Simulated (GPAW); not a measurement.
# BP (honeycomb monolayer): G0W0 on several meshes in GPAW

How does the mesh move the gap of BP (honeycomb monolayer)?

Calculated with GPAW 26.7.0; PBE and many-body steps on it, plane waves.

## (1) Starting point

The cell holds 2 atoms: 1 B and 1 P. Cell: a = 3.216 Å, b = 3.216 Å, c = 11.400 Å, α = 90.0°, β = 90.0°, γ = 120.0°. Vacuum lies along c.

As a file:

```cif
data_structure
_symmetry_space_group_name_H-M 'P 1'
_symmetry_Int_Tables_number 1
_cell_length_a 3.2162
_cell_length_b 3.2162
_cell_length_c 11.4000
_cell_angle_alpha 90.000
_cell_angle_beta 90.000
_cell_angle_gamma 120.000
_cell_volume 102.12
loop_
_atom_site_label
_atom_site_type_symbol
_atom_site_fract_x
_atom_site_fract_y
_atom_site_fract_z
_atom_site_occupancy
B1 B 0.33333 0.66667 0.50000 1
P2 P 0.66667 0.33333 0.50000 1
```

The structure was relaxed with PBE. The runs that relaxed it are not among those shown.

## (2) Empty states on the mesh, 12×12×1 mesh, 241 bands

This step: GPAW 26.7.0; DFT, PBE, plane waves, PAW.

The sums over transitions need many empty states on a uniform mesh; this step solves for them.

File run.py:

```python
import json
import numpy as np
from gpaw.mpi import world
from gpaw import GPAW

calc = GPAW('gs.gpw').fixed_density(kpts={'size': (12, 12, 1), 'gamma': True},
    nbands=281,
    convergence={'bands': 241},
    txt='nscf.txt')
calc.write('full.gpw', mode='all')
res = {}
kpts = calc.get_ibz_k_points()
res['kpts'] = kpts
res['eigenvalues'] = [calc.get_eigenvalues(kpt=k) for k in range(len(kpts))]
res['n_electrons'] = calc.get_number_of_electrons()

if world.rank == 0:
    with open('result.json', 'w') as f:
        json.dump(res, f, default=lambda x: x.tolist())
```

Run with:

```console
$ mpirun -n 8 gpaw python run.py
```

Numbers of over 12 decimals in the logs are rounded to 6 here.

Output:

```text
Diagonalizing LCAO Hamiltonian
Converting LCAO to pw mode
convergence criteria:
- Maximum integral of absolute [eigenst]ate change: 4e-08 eV^2 / valence electron
maximum number of iterations: 100

SCF iterations
|iter     |     time |      energy | eigst |  dens |
|iter:   1|  |             | +5.16 |       |
|iter:   2|  |             | +3.99 |       |
|iter:   3|  |             | +2.88 |       |
[...]
|iter:  16|  |             | -6.88 |       |
|iter:  17|  |             | -7.24 |       |
|iter:  18|  |             | -7.52c|       |
SCF steps: 18
  __  _  _
 | _ |_)|_||  |
 |__||  | ||/\| - 26.7.0

Input parameters:
  mode=PW(ecut=600.0),
  convergence={'bands': 241},
  gpts=array([20, 20, 70]),
  kpts=MonkhorstPack(size=(12, 12, 1), gamma=True),
  maxiter=100,
  nbands=281,
  occupations=Occupations(name='fermi-dirac', width=0.001, fixmagmom=False),
  parallel={},
  xc=XC(name='PBE')
# Writing to full.gpw (mode='all')
  [... matrices ...]

timing:  # [seconds]
  Total: 0.392  # ━━━━━━━━━━━━━━━━━━━━━━━━━━━━━━━━━━━━━━━━━━━━━━━━━━━━━━━━━━━
```

Elapsed: 82 s, on 8 MPI ranks of AMD EPYC 7R43, shared host; peak memory 1.8 GiB; 11 min of CPU time.

This step gave:

- gap: 0.8981 eV
- k of the valence top: 0.3333, 0.3333, 0
- k of the conduction bottom: 0.3333, 0.3333, 0
- least direct gap: 0.8981 eV
- k points computed: 19
- lowest point of the top converged band, above the valence top: 97.4385 eV

On this mesh the gap is 0.898 eV.

## (3) 12×12×1

G0W0 replaces the xc potential by the self-energy, built once from these orbitals. Only a window of levels is corrected, while the sums run over the empty bands that the input names.

This step: G0W0 on PBE, plane waves, PAW.

File run.py:

```python
import json
import numpy as np
from gpaw.mpi import world
from gpaw.response.g0w0 import G0W0

gw = G0W0('full.gpw',
    filename='gw',
    kpts=[0, 9],
    bands=(2, 6),
    ecut=60,
    nbands=107,
    truncation='2D',
    integrate_gamma='sphere',
    q0_correction=True,
    frequencies={'type': 'nonlinear', 'domega0': 0.15, 'omega2': 15.0},
    eta=0.1,
    nblocksmax=True)
gw.calculate()
res = {mode: {k: v for k, v in r.items() if k != 'sigma_eskwn'}
       for mode, r in gw.all_results.items()}

if world.rank == 0:
    with open('result.json', 'w') as f:
        json.dump(res, f, default=lambda x: x.tolist())
```

Run with:

```console
$ mpirun -n 8 gpaw python run.py
```

Output:

```text
Using integrator: PointIntegrator
NonLinearFrequencyDescriptor(from 0.000 to 75.270 eV, 164 points)
Nonperiodic BCs:  [False False  True]
Using integrator: PointIntegrator
NonLinearFrequencyDescriptor(from 0.000 to 75.270 eV, 164 points)
Nonperiodic BCs:  [False False  True]
Applying analytical 2D correction to W:
    Evaluating Gamma point contribution to W on a 11x11x1 grid
  ___  _ _ _
 |   || | | |
 | | || | | |
 |__ ||_____|
 |___|

BZ k-points: Symmetries present (total): 12

  [... matrices ...]
144 k-points: 12 x 12 x 1 Monkhorst-Pack grid + [1/24,1/24,0.000000]
19 k-points in the irreducible part of the Brillouin zone
       k-points in crystal coordinates                weights
   0:    -0.00000000   -0.00000000    0.00000000          1/144
   1:     0.08333333   -0.00000000    0.00000000          6/144
   2:     0.16666667   -0.08333333    0.00000000          6/144
   3:     0.16666667   -0.00000000    0.00000000          6/144
   4:     0.25000000   -0.08333333    0.00000000         12/144
   5:     0.25000000   -0.00000000    0.00000000          6/144
   6:     0.33333333   -0.16666667    0.00000000          6/144
   7:     0.33333333   -0.08333333    0.00000000         12/144
   8:     0.33333333   -0.00000000    0.00000000          6/144
   9:     0.33333333    0.33333333    0.00000000          2/144
          ...
  18:     0.50000000    0.50000000    0.00000000          3/144

Distributing spins, k-points and bands (1 x 2 x 4) over 1 process
Number of blocks: 8

Quasi particle states:
k-points (IBZ indices): [0, 9]
Band range: (2, 6)
  [... matrices ...]
Computational parameters:
Plane wave cut-off: 60 eV
Number of bands: 107
Coulomb cutoff: 2D
Broadening: 0.1 eV

fxc modes: GW
Kernel: RPA
Using full-frequency real axis integration
Summing all q:

Calculating screened Coulomb potential
2D Coulomb truncation
NonLinearFrequencyDescriptor(from 0.000 to 75.270 eV, 164 points)
Removing empty qpoint cache files...

Calculating chi0 body with:
    Ground state adapter containing:
    Number of spins: 1
    Number of kpoints: 144
    Number of irreducible kpoints: 19
    Number of completely occupied states: 4
    Number of partially occupied states: 4
    Occupied states memory: 1.708984375 M / cpu

    Linear response parametrization:
    q_c: [-2.0816681711721685e-17, -2.0816681711721685e-17, 0.0]
    Number of frequency points: 164
    Planewave cutoff: 60.0
    Number of bands: 107
    Number of planewaves: 99
    Broadening (eta): 0.1
    comm.size: 8
    kncomm.size: 1
    blockcomm.size: 8

    Memory estimate of potentially large arrays:
        chi0_wGG: 3.065804 M / cpu
Integrating chi0 body.

Symmetries of q_c:
    Direct symmetries (Uq -> q): 12
    Indirect symmetries (TUq -> q): 12
In total 24 allowed symmetries.

  [... matrices ...]
19 groups of equivalent kpoints. 86.805556% reduction.

Integral kind: spectral function
Integrating chi0 head and wings.

Symmetries of q_c:
    Direct symmetries (Uq -> q): 12
    Indirect symmetries (TUq -> q): 12
In total 24 allowed symmetries.

  [... matrices ...]
19 groups of equivalent kpoints. 86.805556% reduction.

Integral kind: spectral function wings

Calculating chi0 body with:
    Ground state adapter containing:
    Number of spins: 1
    Number of kpoints: 144
    Number of irreducible kpoints: 19
    Number of completely occupied states: 4
    Number of partially occupied states: 4
[... the further q-points ...]

Results:
f:      Occupation numbers
eps:     KS-eigenvalues [eV]
vxc:     KS vxc [eV]
exx:     Exact exchange [eV]
sigma:   Self-energies [eV]
dsigma:  Self-energy derivatives
Z:       Renormalization factors
qp:      QP-energies [eV]

k-point 0 (0): (-0.000, -0.000, 0.000)                GW
band       f     eps     vxc     exx   sigma  dsigma       Z      qp
                                                                   GW
   2   1.000  -3.800 -15.123 -17.665   2.023  -0.447   0.691  -4.158
   3   1.000  -3.800 -15.123 -17.665   2.023  -0.447   0.691  -4.158
   4   0.000   1.575  -3.949  -1.531  -2.226  -0.324   0.755   1.721
   5   0.000   2.503 -13.212  -7.748  -3.961  -0.496   0.669   3.508

k-point 1 (9): (0.333, 0.333, 0.000)                GW
band       f     eps     vxc     exx   sigma  dsigma       Z      qp
                                                                   GW
   2   1.000  -8.388 -13.216 -17.539   3.640  -0.662   0.602  -8.799
   3   1.000  -2.133 -12.728 -13.385   0.226  -0.451   0.689  -2.431
   4   0.000  -1.235 -11.017  -7.796  -2.436  -0.466   0.682  -0.699
   5   0.000   4.251  -7.767  -3.412  -3.701  -0.309   0.764   4.751
```

Elapsed: 2.4 min, on 8 MPI ranks; peak memory 3.1 GiB; 19 min of CPU time.

Numbers from this step:

```yaml
g0w0_gap_on_the_points_computed: 1.731 eV
least_direct_g0w0_gap_on_the_computed_points: 1.731 eV
z_at_the_valence_top: 0.6892
z_at_the_conduction_bottom: 0.6823
starting_gap_on_the_mesh: 0.8981 eV
k_of_the_valence_top: 0.3333, 0.3333, 0
k_of_the_conduction_bottom: 0.3333, 0.3333, 0
```

The gap on the mesh goes from 0.90 eV to 1.73 eV, a correction of +0.83 eV.

## (4) Empty states on the mesh, 9×9×1 mesh, 117 bands

This step: DFT, PBE, plane waves, PAW.

File run.py:

```python
import json
import numpy as np
from gpaw.mpi import world
from gpaw import GPAW

calc = GPAW('gs.gpw').fixed_density(kpts={'size': (9, 9, 1), 'gamma': True},
    nbands=136,
    convergence={'bands': 117},
    txt='nscf.txt')
calc.write('full.gpw', mode='all')
res = {}
kpts = calc.get_ibz_k_points()
res['kpts'] = kpts
res['eigenvalues'] = [calc.get_eigenvalues(kpt=k) for k in range(len(kpts))]
res['n_electrons'] = calc.get_number_of_electrons()

if world.rank == 0:
    with open('result.json', 'w') as f:
        json.dump(res, f, default=lambda x: x.tolist())
```

Run with:

```console
$ mpirun -n 8 gpaw python run.py
```

Output:

```text
Diagonalizing LCAO Hamiltonian
Converting LCAO to pw mode
convergence criteria:
- Maximum integral of absolute [eigenst]ate change: 4e-08 eV^2 / valence electron
maximum number of iterations: 100

SCF iterations
|iter     |     time |      energy | eigst |  dens |
|iter:   1|  |             | +4.76 |       |
|iter:   2|  |             | +3.53 |       |
|iter:   3|  |             | +2.41 |       |
[...]
|iter:  13|  |             | -6.68 |       |
|iter:  14|  |             | -7.05 |       |
|iter:  15|  |             | -7.50c|       |
SCF steps: 15
  __  _  _
 | _ |_)|_||  |
 |__||  | ||/\| - 26.7.0

Input parameters:
  mode=PW(ecut=600.0),
  convergence={'bands': 117},
  gpts=array([20, 20, 70]),
  kpts=MonkhorstPack(size=(9, 9, 1), gamma=True),
  maxiter=100,
  nbands=136,
  occupations=Occupations(name='fermi-dirac', width=0.001, fixmagmom=False),
  parallel={},
  xc=XC(name='PBE')
# Writing to full.gpw (mode='all')
  [... matrices ...]

timing:  # [seconds]
  Total: 0.192  # ━━━━━━━━━━━━━━━━━━━━━━━━━━━━━━━━━━━━━━━━━━━━━━━━━━━━━━━━━━━
```

Wall time 20 s (8 MPI ranks); peak memory 1.5 GiB.

This step gave:

| Item | Value |
| --- | --- |
| gap | 0.8981 eV |
| k of the valence top | 0.3333, 0.3333, 0 |
| k of the conduction bottom | 0.3333, 0.3333, 0 |
| least direct gap | 0.8981 eV |
| k points computed | 12 |
| lowest point of the top converged band, above the valence top | 60.0318 eV |

On this mesh the gap is 0.898 eV.

## (5) 9×9×1

This step: G0W0 on PBE, plane waves, PAW.

File run.py:

```python
import json
import numpy as np
from gpaw.mpi import world
from gpaw.response.g0w0 import G0W0

gw = G0W0('full.gpw',
    filename='gw',
    kpts=[0, 6],
    bands=(2, 6),
    ecut=60,
    nbands=107,
    truncation='2D',
    integrate_gamma='sphere',
    q0_correction=True,
    frequencies={'type': 'nonlinear', 'domega0': 0.15, 'omega2': 15.0},
    eta=0.1,
    nblocksmax=True)
gw.calculate()
res = {mode: {k: v for k, v in r.items() if k != 'sigma_eskwn'}
       for mode, r in gw.all_results.items()}

if world.rank == 0:
    with open('result.json', 'w') as f:
        json.dump(res, f, default=lambda x: x.tolist())
```

Run with:

```console
$ mpirun -n 8 gpaw python run.py
```

Output:

```text
Using integrator: PointIntegrator
NonLinearFrequencyDescriptor(from 0.000 to 75.270 eV, 164 points)
Nonperiodic BCs:  [False False  True]
Using integrator: PointIntegrator
NonLinearFrequencyDescriptor(from 0.000 to 75.270 eV, 164 points)
Nonperiodic BCs:  [False False  True]
Applying analytical 2D correction to W:
    Evaluating Gamma point contribution to W on a 15x15x1 grid
  ___  _ _ _
 |   || | | |
 | | || | | |
 |__ ||_____|
 |___|

BZ k-points: Symmetries present (total): 12

  [... matrices ...]
81 k-points: 9 x 9 x 1 Monkhorst-Pack grid
12 k-points in the irreducible part of the Brillouin zone
       k-points in crystal coordinates                weights
   0:     0.00000000    0.00000000    0.00000000          1/81
   1:     0.11111111    0.00000000    0.00000000          6/81
   2:     0.22222222   -0.11111111    0.00000000          6/81
[...]
9:     0.44444444    0.00000000    0.00000000          6/81
          ...
  11:     0.44444444    0.44444444    0.00000000          6/81

Distributing spins, k-points and bands (1 x 2 x 4) over 1 process
Number of blocks: 8

Quasi particle states:
k-points (IBZ indices): [0, 6]
Band range: (2, 6)
  [... matrices ...]
Computational parameters:
Plane wave cut-off: 60 eV
Number of bands: 107
Coulomb cutoff: 2D
Broadening: 0.1 eV

fxc modes: GW
Kernel: RPA
Using full-frequency real axis integration
Summing all q:

Calculating screened Coulomb potential
2D Coulomb truncation
NonLinearFrequencyDescriptor(from 0.000 to 75.270 eV, 164 points)
Removing empty qpoint cache files...

Calculating chi0 body with:
    Ground state adapter containing:
    Number of spins: 1
    Number of kpoints: 81
    Number of irreducible kpoints: 12
    Number of completely occupied states: 4
[...]
q_c: [0.0, 0.0, 0.0]
    Number of frequency points: 164
    Planewave cutoff: 60.0
    Number of bands: 107
    Number of planewaves: 99
    Broadening (eta): 0.1
    comm.size: 8
    kncomm.size: 1
    blockcomm.size: 8

    Memory estimate of potentially large arrays:
        chi0_wGG: 3.065804 M / cpu
Integrating chi0 body.

Symmetries of q_c:
    Direct symmetries (Uq -> q): 12
    Indirect symmetries (TUq -> q): 12
In total 24 allowed symmetries.

  [... matrices ...]
12 groups of equivalent kpoints. 85.185185% reduction.

Integral kind: spectral function
Integrating chi0 head and wings.

Symmetries of q_c:
    Direct symmetries (Uq -> q): 12
    Indirect symmetries (TUq -> q): 12
In total 24 allowed symmetries.

  [... matrices ...]
12 groups of equivalent kpoints. 85.185185% reduction.

Integral kind: spectral function wings

Calculating chi0 body with:
    Ground state adapter containing:
    Number of spins: 1
    Number of kpoints: 81
    Number of irreducible kpoints: 12
    Number of completely occupied states: 4
    Number of partially occupied states: 4
    Occupied states memory: 1.708984375 M / cpu

[... the further q-points ...]

Results:
f:      Occupation numbers
eps:     KS-eigenvalues [eV]
vxc:     KS vxc [eV]
exx:     Exact exchange [eV]
sigma:   Self-energies [eV]
dsigma:  Self-energy derivatives
Z:       Renormalization factors
qp:      QP-energies [eV]

k-point 0 (0): (0.000, 0.000, 0.000)                GW
band       f     eps     vxc     exx   sigma  dsigma       Z      qp
                                                                   GW
   2   1.000  -3.800 -15.123 -17.667   2.013  -0.467   0.682  -4.162
   3   1.000  -3.800 -15.123 -17.667   2.013  -0.467   0.682  -4.162
   4   0.000   1.575  -3.949  -1.531  -2.257  -0.360   0.735   1.694
[...]
k-point 1 (6): (0.333, 0.333, 0.000)                GW
band       f     eps     vxc     exx   sigma  dsigma       Z      qp
                                                                   GW
[...]
4   0.000  -1.235 -11.017  -7.736  -2.488  -0.479   0.676  -0.698
   5   0.000   4.251  -7.767  -3.414  -3.673  -0.375   0.727   4.745
```

The job ended after 50 s (8 MPI ranks; peak memory 2.8 GiB).

This step gave:

```yaml
g0w0_gap_on_the_points_computed: 1.733 eV
least_direct_g0w0_gap_on_the_computed_points: 1.733 eV
z_at_the_valence_top: 0.6805
z_at_the_conduction_bottom: 0.6762
starting_gap_on_the_mesh: 0.8981 eV
k_of_the_valence_top: 0.3333, 0.3333, 0
k_of_the_conduction_bottom: 0.3333, 0.3333, 0
```

Against G0W0 in GPAW (12×12×1 mesh, 107 bands, screening to 60 eV, full frequency, Hilbert transform), the gap moves by +0.002 eV.

## (6) Side by side

Times are wall times on 8 MPI ranks of AMD EPYC 7R43, shared host, good to a factor of about two.

```
    run     mesh  bands  screening cutoff (eV)  DFT gap (eV)  gap on the mesh (eV)  direct (eV)     time
12×12×1  12×12×1    107                     60         0.898                 1.731        1.731  2.4 min
  9×9×1    9×9×1    107                     60         0.898                 1.733        1.733     50 s
```

## (7) What came out

```yaml
12x12x1: 1.731 eV
9x9x1: 1.733 eV
known_limits: not at the basis limit
```

9×9×1: +0.002 eV against 12×12×1. Bands and cutoff are finite, so the gap is not at the basis limit. The miss can reach some tenths of an eV and take either sign; the mesh is an error of its own. These stock PAW sets were not made for GW. In the G0W0 runs levels were corrected at 2 k points alone, so a gap called «on the mesh» is the least over those, and an edge elsewhere would be missed.

[Paths, hosts, dates, memory and timing lines, banners, echoed tables and standing remarks are left out of the program output.]

[Logs are printed without paths, hosts, clocks, repeated set-up lines and the standing remarks that a program may print on its own settings, such as how far it seeks lower states.]

[Runs of the session that timed out or met a known fault of the program may be left out.]

[Hosts, paths, dates, database ids (printed as entryN), source tags and the programs' standing remarks are cut or masked in the printed files.]
